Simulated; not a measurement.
# The 3-layer blue phosphorene (AB) under a gate

Wanted: Fermi level and gate voltage of the 3-layer blue phosphorene (AB) as it is charged.

Method: plane-wave DFT, PBE-D3(BJ), built-in PAW.

This is a report of a sequence of runs, with most program output left out.

### 1. The structure

The cell holds 6 atoms: 6 P. Cell: a = 3.280 Å, b = 3.280 Å, c = 51.220 Å, α = 90.0°, β = 90.0°, γ = 120.0°. Regions: layer 1: blue phosphorene, 2 atoms (2 P); layer 2: blue phosphorene, 2 atoms (2 P); layer 3: blue phosphorene, 2 atoms (2 P). Vacuum lies along c.

### 2. Relaxation

The starting cell is a guess, so the in-plane lattice and the atoms are relaxed first, with the slab cut off from its images along the normal.

File input.yaml:

```yaml
crystal:
  lattice:
    - [3.28, 0.0, 0.0]
    - [-1.64, 2.8405633244, 0.0]
    - [0.0, 0.0, 51.2200000002]
  atoms:
    - { symbol: P, position: [0.6666666667, 0.3333333333, 0.4012104647] }
    - { symbol: P, position: [0.3333333333, 0.6666666667, 0.4254197579] }
    - { symbol: P, position: [0.0, 0.0, 0.4878953534] }
    - { symbol: P, position: [0.6666666667, 0.3333333333, 0.5121046466] }
    - { symbol: P, position: [0.6666666667, 0.3333333333, 0.5745802421] }
    - { symbol: P, position: [0.3333333333, 0.6666666667, 0.5987895353] }
  periodic: [true, true, false]
kpoints:
  mp_grid: { grid: [12, 12, 1] }
hamiltonian:
  xc: pbe
  dispersion: d3bj
scf:
  occupations: { method: fermi_dirac, width: 0.05 }
  convergence: { dr2_threshold: 1.0e-09 }
relax:
  f_tol: 0.004
  max_steps: 90
  cell: {}
output:
  write_potential: true
  write_density: true
  volumetric_format: npy
```

Launch:

```bash
$ dft run input.yaml --threads 4 --pin off --max-ram 12288MiB --backend cpu --events-out ev --progress --plain --runs-dir out
```

Elapsed: 35 s, on 4 threads of Arm Neoverse V2, shared host; peak memory 0.76 GiB.

Step by step:

```csv
step,energy less that of the first step (eV),largest force component (eV/Å),volume (Å³)
1,0.0000,0.3995,477.22
2,-0.0906,0.1550,473.62
3,-0.1031,0.1490,469.86
4,-0.1109,0.1146,471.44
5,-0.1123,0.0101,469.28
6,-0.1124,0.0020,469.51
7*,-0.1121,0.0019,469.51
```

Relaxation steps marked * repeat the geometry before them on a plane-wave basis chosen anew for their cell, so energy and pressure can jump there.

Forces are held to the 6 operations that the run works with; a distortion that breaks them can't arise in this run.

```csv
cell as run,before,after,change
a (Å),3.280,3.253,-0.8 %
b (Å),3.280,3.253,-0.8 %
```

The atoms that moved most (Å, along periodic axes as changes of fractional coordinates times the final cell, across vacuum about the mean position):

```csv
atom,dx,dy,dz,length
P6,0.000,0.000,0.480,0.480
P5,0.000,0.000,0.474,0.474
P1,0.000,0.000,-0.303,0.303
P2,0.000,0.000,-0.299,0.299
P3,0.000,0.000,-0.178,0.178
P4,0.000,0.000,-0.174,0.174
```

The lattice constant a goes from 3.280 to 3.253 Å.

### 3. Gated layer, added electrons 0, start network

The slab is cut off from its images along the normal. A charged sheet stands for each gate, the layer takes the opposite charge, and a barrier ahead of the sheet keeps electrons from leaking to it. The uncharged case sets the zero; a dense mesh is needed because few carriers fill a small part of the zone.

The cell differs from the one that the last finished run ended in (c 51.220 → 51.003 Å).

File input.yaml:

```yaml
crystal:
  lattice:
    - [3.2533959501, 0.0, 0.0]
    - [-1.6266979751, 2.8175235414, 0.0]
    - [0.0, 0.0, 51.0029824715]
  atoms:
    - { symbol: P, position: [0.6666666667, 0.3333333333, 0.3931142656] }
    - { symbol: P, position: [0.3333333333, 0.6666666667, 0.4174990233] }
    - { symbol: P, position: [0.0, 0.0, 0.48261686] }
    - { symbol: P, position: [0.6666666667, 0.3333333333, 0.5070003919] }
    - { symbol: P, position: [0.6666666667, 0.3333333333, 0.582460511] }
    - { symbol: P, position: [0.3333333333, 0.6666666667, 0.6068857344] }
  periodic: [true, true, false]
  symmetry: { detect: true }
kpoints:
  mp_grid: { grid: [66, 66, 1] }
  band_path:
    path: [[0, 0, 0], [0.5, 0, 0], [0.33333333, 0.33333333, 0], [0, 0, 0]]
    npoints: 16
hamiltonian:
  xc: pbe
  dispersion: d3bj
scf:
  occupations: { method: fermi_dirac, width: 0.05 }
  convergence: { dr2_threshold: 1.0e-10 }
output:
  forces: true
  eigenvalues: true
  dos: { projected: true, e_range: [-3, 3], de: 0.01 }
  write_potential: true
  write_density: true
  volumetric_format: npy
  elf: true
external_charges:
  - { charge: 0, barrier: 10, axis: 3, height: 33.453, sigma: 0.25 }
```

It took 2.5 min on 4 threads; peak memory 3.2 GiB.

This step gave:

```
gap along the path                                                                  : 0.9610 eV
smallest direct gap along the path                                                  : 1.560 eV
gap, the smaller of path and mesh                                                   : 0.9580 eV
potential beyond the upper barrier and gate, less the barrier, from the Fermi level : 4.589 eV
```

Running mean over a fixed 2.7 Å (it still follows the layers) of the planar mean; beyond a gate it holds the 10 eV model barrier. The electron's electrostatic potential energy less the Fermi level by z:

z (Å), electron's electrostatic potential energy less the Fermi level (eV) and a bar from the least value:
```
        4        4.9 ##################
        6        4.9 ##################
        8        4.9 ##################
       10        4.9 ##################
       12        4.9 ##################
       14        4.9 ##################
       16        4.9 ##################
       18        4.1 #################
       20       -7.3 ##
       22       -3.5 #######
       24       -4.0 #######
       26       -6.8 ###
       28        2.1 ##############
       30       -9.2 
       32       -1.3 ##########
       34       11.6 ##########################
       36       14.6 ##############################
       38       14.6 ##############################
       40       14.6 ##############################
       42       14.6 ##############################
       44       14.6 ##############################
       46       14.6 ##############################
```

The density of states has structure finer than the step of the table below, so its rows give means over 0.1 eV, whole bins alone (the curve runs from -3 to 2.43 eV). Peaks (eV: height): -2.47: 5.40, -2.28: 6.75, -1.89: 6.51, -1.29: 7.35, -0.55: 7.39, 1.81: 5.18, 2.25: 6.10.

Density of states against energy, zero at the Fermi level of the run, which the smearing sets inside the gap; means over each step:

```csv
energy (eV),density of states (states/eV a cell)
-2.9,2.75
-2.8,3.15
-2.7,2.71
-2.6,3.79
-2.5,4.42
-2.4,3.44
-2.3,5.09
-2.2,4.42
-2.1,4.48
-2.0,4.63
-1.9,5.75
-1.8,4.08
-1.7,2.35
-1.6,2.88
-1.5,3.31
-1.4,3.69
-1.3,5.17
-1.2,1.02
-1.1,0.698
-1.0,0.717
-0.9,0.752
-0.8,0.826
-0.7,1.03
-0.6,3.34
-0.5,1.24
-0.4,0
-0.3,0
-0.2,0
-0.1,0
0.0,0
0.1,0
0.2,0
0.3,0
0.4,0.112
0.5,0.644
0.6,0.754
0.7,1.15
0.8,2.31
0.9,2.76
1.0,3.32
1.1,3.38
1.2,3.47
1.3,3.96
1.4,4.03
1.5,3.20
1.6,3.30
1.7,4.18
1.8,4.53
1.9,3.73
2.0,3.19
2.1,3.29
2.2,4.82
2.3,4.77
```

Projected DOS per atom over height of the atomic layer and energy from the Fermi level. Layers: P P P P P P from below.

Ten even steps from '_' (0.00 states/eV) to '@' (1.03 states/eV), each cell a mean:
```
++++++++####
++++++======
++++++++****
========++++
++++****====
============
--::::::----
........____
____________
____________
____________
____________
----++==....
........____
........::::
****::::@@@@
====----++++
%%##@@@@****
######%%****
******######
++====++****
++==++++----
```
Columns: height of the atomic layer (Å) from 20.1 to 31.0 (not evenly spaced); rows upwards: energy from the Fermi level (eV) from -2.98 to 2.42.

The electronic bands at the labelled points (eV, zero at the Fermi level of the run, which the smearing sets inside the gap):

```csv
point,band 12,band 13,band 14,band 15,band 16,band 17,band 18,band 19
Γ,-1.29,-1.28,-1.28,-0.65,2.69,2.69,2.72,2.75
halfway,-2.65,-1.95,-1.29,-0.67,0.98,1.07,1.22,3.55
M,-3.48,-3.00,-2.64,-2.31,0.67,0.77,0.89,1.65
halfway,-3.73,-2.85,-2.56,-2.30,1.28,1.68,2.09,2.91
K,-3.06,-3.00,-3.00,-2.73,0.82,0.85,0.90,3.51
halfway,-3.97,-1.83,-1.24,-0.71,2.03,2.32,2.68,2.99
Γ,-1.29,-1.28,-1.28,-0.65,2.69,2.69,2.72,2.75
```

Force by atom:

```csv
atom,x (eV/Å),y (eV/Å),z (eV/Å),size
P1,0.000,0.000,-0.002,0.002
P2,0.000,0.000,0.002,0.002
P3,0.000,0.000,-0.001,0.001
P4,0.000,0.000,-0.002,0.002
P5,0.000,0.000,-0.020,0.020
P6,0.000,0.000,-0.125,0.125
```

ELF in the ca plane at fractional y = 0.333, with atoms of P within 0.2 Å of it. It is the smooth field of the valence electrons, not physical close to the nuclei.

Ten even steps from '0' (0.00) to '9' (0.97), each cell a mean:
```
77765321002346777888500588877764321000000000
13652100000124642599711799414642100000000000
00442000000014510299811899201531000000000000
24653100000124652599711799525642100000000000
77765431002456777788400588777765432100000000
45666762015766665432100133456666765310000000
24566773026776542110000001134567876410000000
56666662015666665543100134556666764210000000
```
Columns run along c (16.0 Å, from fractional 0.39 to 0.70 of the cell), rows up along a (3.3 Å). Atoms in or near the plane, at fractional coordinates: P at (0.39, 0.67), P at (0.51, 0.67), P at (0.58, 0.67).

Electrostatic potential energy in the ca plane at fractional y = 0.333, with atoms of P within 0.2 Å of it. With pseudopotentials it is smooth inside the atoms' cores, unlike the true potential.

Ten even steps from '0' (-67 eV) to '9' (10 eV), each cell a mean:
```
55777888888887765578888887556778888889999999
01478888888887520157888874102678888889999999
00378888888887500037888873000578888889999999
01578888888887620157888875102678888889999999
56777888888877765678888887656777888889999999
77777788888777777888888888777777788889999999
87766788888776778888888888887767788889999999
77777788888777777788888888777777788889999999
```
Columns run along c (16.0 Å, from fractional 0.39 to 0.70 of the cell; values clipped at the 3rd and 97th percentile), rows up along a (3.3 Å). Atoms in or near the plane, at fractional coordinates: P at (0.39, 0.67), P at (0.51, 0.67), P at (0.58, 0.67).

Valence density in the ca plane at fractional y = 0.333, with atoms of P within 0.2 Å of it. It is the smooth field of the valence electrons, not physical close to the nuclei.

Ten even steps from '0' (0.00 e/Å³) to '9' (0.73 e/Å³), each cell a mean:
```
88753210000134688752000125788642100000000000
57852100000124785784100159758742100000000000
14752100000014751595200269416731000000000000
68852100000124786884100148768742100000000000
78753210000134687642000024678643100000000000
34554310001345553210000001245554310000000000
23455421001355542110000001124555310000000000
35554310001245554310000011345554210000000000
```
Columns run along c (16.0 Å, from fractional 0.39 to 0.70 of the cell), rows up along a (3.3 Å). Atoms in or near the plane, at fractional coordinates: P at (0.39, 0.67), P at (0.51, 0.67), P at (0.58, 0.67).

The gap, the smaller of path and mesh, is 0.958 eV.

### 4. Gated layer, added electrons 1×10¹³ per cm²

input.yaml, as its differences from that of step 3:

```diff
@@ -14,2 +14,3 @@
   symmetry: { detect: true }
+total_charge: -0.009167
 kpoints:
@@ -28,3 +29,2 @@
   eigenvalues: true
-  dos: { projected: true, e_range: [-3, 3], de: 0.01 }
   write_potential: true
@@ -32,4 +32,4 @@
   volumetric_format: npy
-  elf: true
 external_charges:
   - { charge: 0, barrier: 10, axis: 3, height: 33.453, sigma: 0.25 }
+  - { charge: 0.009167, axis: 3, height: 34.953, sigma: 0.33 }
```

Wall time 2.9 min (4 threads); peak memory 3.2 GiB; 11 min of CPU time.

Numbers from this step:

```
energy at zero smearing                                                             : -4535.4927 eV
potential beyond the upper barrier and gate, less the barrier, from the Fermi level : 3.583 eV
```

The electronic bands at the labelled points (eV, zero at the Fermi level):

```csv
point,band 12,band 13,band 14,band 15,band 16,band 17,band 18,band 19
Γ,-1.64,-1.60,-1.60,-1.01,2.26,2.26,2.29,2.36
halfway,-2.97,-2.32,-1.72,-1.03,0.54,0.72,0.87,3.21
M,-3.80,-3.34,-3.11,-2.64,0.29,0.35,0.56,1.32
halfway,-4.14,-3.22,-3.01,-2.64,0.94,1.19,1.76,2.56
K,-3.42,-3.38,-3.34,-3.12,0.35,0.50,0.57,3.16
halfway,-4.29,-2.20,-1.67,-1.06,1.65,1.90,2.32,2.59
Γ,-1.64,-1.60,-1.60,-1.01,2.26,2.26,2.29,2.36
```

Force by atom:

```csv
atom,x (eV/Å),y (eV/Å),z (eV/Å),size
P1,0.000,0.000,0.001,0.001
P2,0.000,0.000,0.000,0.000
P3,0.000,0.000,0.006,0.006
P4,0.000,0.000,-0.008,0.008
P5,0.000,0.000,-0.013,0.013
P6,0.000,0.000,-0.138,0.138
```

Against the uncharged case this takes +1.01 V.

### 5. Gated layer, added electrons 2×10¹³ per cm²

input.yaml, as its differences from that of step 4:

```diff
@@ -14,3 +14,3 @@
   symmetry: { detect: true }
-total_charge: -0.009167
+total_charge: -0.018333
 kpoints:
@@ -34,2 +34,2 @@
   - { charge: 0, barrier: 10, axis: 3, height: 33.453, sigma: 0.25 }
-  - { charge: 0.009167, axis: 3, height: 34.953, sigma: 0.33 }
+  - { charge: 0.018333, axis: 3, height: 34.953, sigma: 0.33 }
```

Elapsed: 2.9 min, on 4 threads; peak memory 3.2 GiB; 12 min of CPU time.

Against the uncharged case this takes +1.60 V.

### 6. Gated layer, added electrons 4×10¹³ per cm²

input.yaml, as its differences from that of step 5:

```diff
@@ -14,3 +14,3 @@
   symmetry: { detect: true }
-total_charge: -0.018333
+total_charge: -0.036666
 kpoints:
@@ -34,2 +34,2 @@
   - { charge: 0, barrier: 10, axis: 3, height: 33.453, sigma: 0.25 }
-  - { charge: 0.018333, axis: 3, height: 34.953, sigma: 0.33 }
+  - { charge: 0.036666, axis: 3, height: 34.953, sigma: 0.33 }
```

The job ended after 3.1 min (4 threads; peak memory 3.2 GiB).

Against the uncharged case this takes +2.71 V.

### 7. Gated layer, added electrons 7×10¹³ per cm²

input.yaml, as its differences from that of step 6:

```diff
@@ -14,3 +14,3 @@
   symmetry: { detect: true }
-total_charge: -0.036666
+total_charge: -0.064166
 kpoints:
@@ -34,2 +34,2 @@
   - { charge: 0, barrier: 10, axis: 3, height: 33.453, sigma: 0.25 }
-  - { charge: 0.036666, axis: 3, height: 34.953, sigma: 0.33 }
+  - { charge: 0.064166, axis: 3, height: 34.953, sigma: 0.33 }
```

Run time: 2.9 min. Hardware: 4 threads; peak memory 3.2 GiB.

Against the uncharged case this takes +4.29 V.

### 8. Gated layer, added electrons 11×10¹³ per cm²

input.yaml, as its differences from that of step 7:

```diff
@@ -14,3 +14,3 @@
   symmetry: { detect: true }
-total_charge: -0.064166
+total_charge: -0.100832
 kpoints:
@@ -34,2 +34,2 @@
   - { charge: 0, barrier: 10, axis: 3, height: 33.453, sigma: 0.25 }
-  - { charge: 0.064166, axis: 3, height: 34.953, sigma: 0.33 }
+  - { charge: 0.100832, axis: 3, height: 34.953, sigma: 0.33 }
```

Wall time 2.9 min (4 threads); peak memory 3.2 GiB.

Against the uncharged case this takes +6.34 V.

### 9. Gated layer, added electrons -2×10¹³ per cm²

input.yaml, as its differences from that of step 8:

```diff
@@ -14,3 +14,3 @@
   symmetry: { detect: true }
-total_charge: -0.100832
+total_charge: 0.018333
 kpoints:
@@ -29,2 +29,3 @@
   eigenvalues: true
+  dos: { projected: true, e_range: [-3, 3], de: 0.01 }
   write_potential: true
@@ -32,4 +33,5 @@
   volumetric_format: npy
+  elf: true
 external_charges:
   - { charge: 0, barrier: 10, axis: 3, height: 33.453, sigma: 0.25 }
-  - { charge: 0.100832, axis: 3, height: 34.953, sigma: 0.33 }
+  - { charge: -0.018333, axis: 3, height: 34.953, sigma: 0.33 }
```

Run time: 2.6 min. Hardware: 4 threads; peak memory 3.2 GiB.

Against the uncharged case this takes -1.71 V.

### 10. Gated layer, added electrons -6×10¹³ per cm²

input.yaml, as its differences from that of step 9:

```diff
@@ -14,3 +14,3 @@
   symmetry: { detect: true }
-total_charge: 0.018333
+total_charge: 0.054999
 kpoints:
@@ -36,2 +36,2 @@
   - { charge: 0, barrier: 10, axis: 3, height: 33.453, sigma: 0.25 }
-  - { charge: -0.018333, axis: 3, height: 34.953, sigma: 0.33 }
+  - { charge: -0.054999, axis: 3, height: 34.953, sigma: 0.33 }
```

It took 2.8 min on 4 threads; peak memory 3.2 GiB; 11 min of CPU time.

[end of part 1 of 2]

[Logs are printed without paths, hosts, clocks, repeated set-up lines and the standing remarks that a program may print on its own settings, such as how far it seeks lower states.]

[Hosts, paths, dates, database ids (printed as entryN), source tags and the programs' standing remarks are cut or masked in the printed files.]

[Maps of the electrostatic potential energy from the program leave out the sawtooth potential of an applied field or a dipole correction, so their vacuum need not be flat; planar profiles and work functions include it.]

[The density of states shown here was stored with 400 of the rows of the run's finer table, so its peaks can read low, often by over a quarter, or be missed, and its means over a window can be off by a tenth or more.]
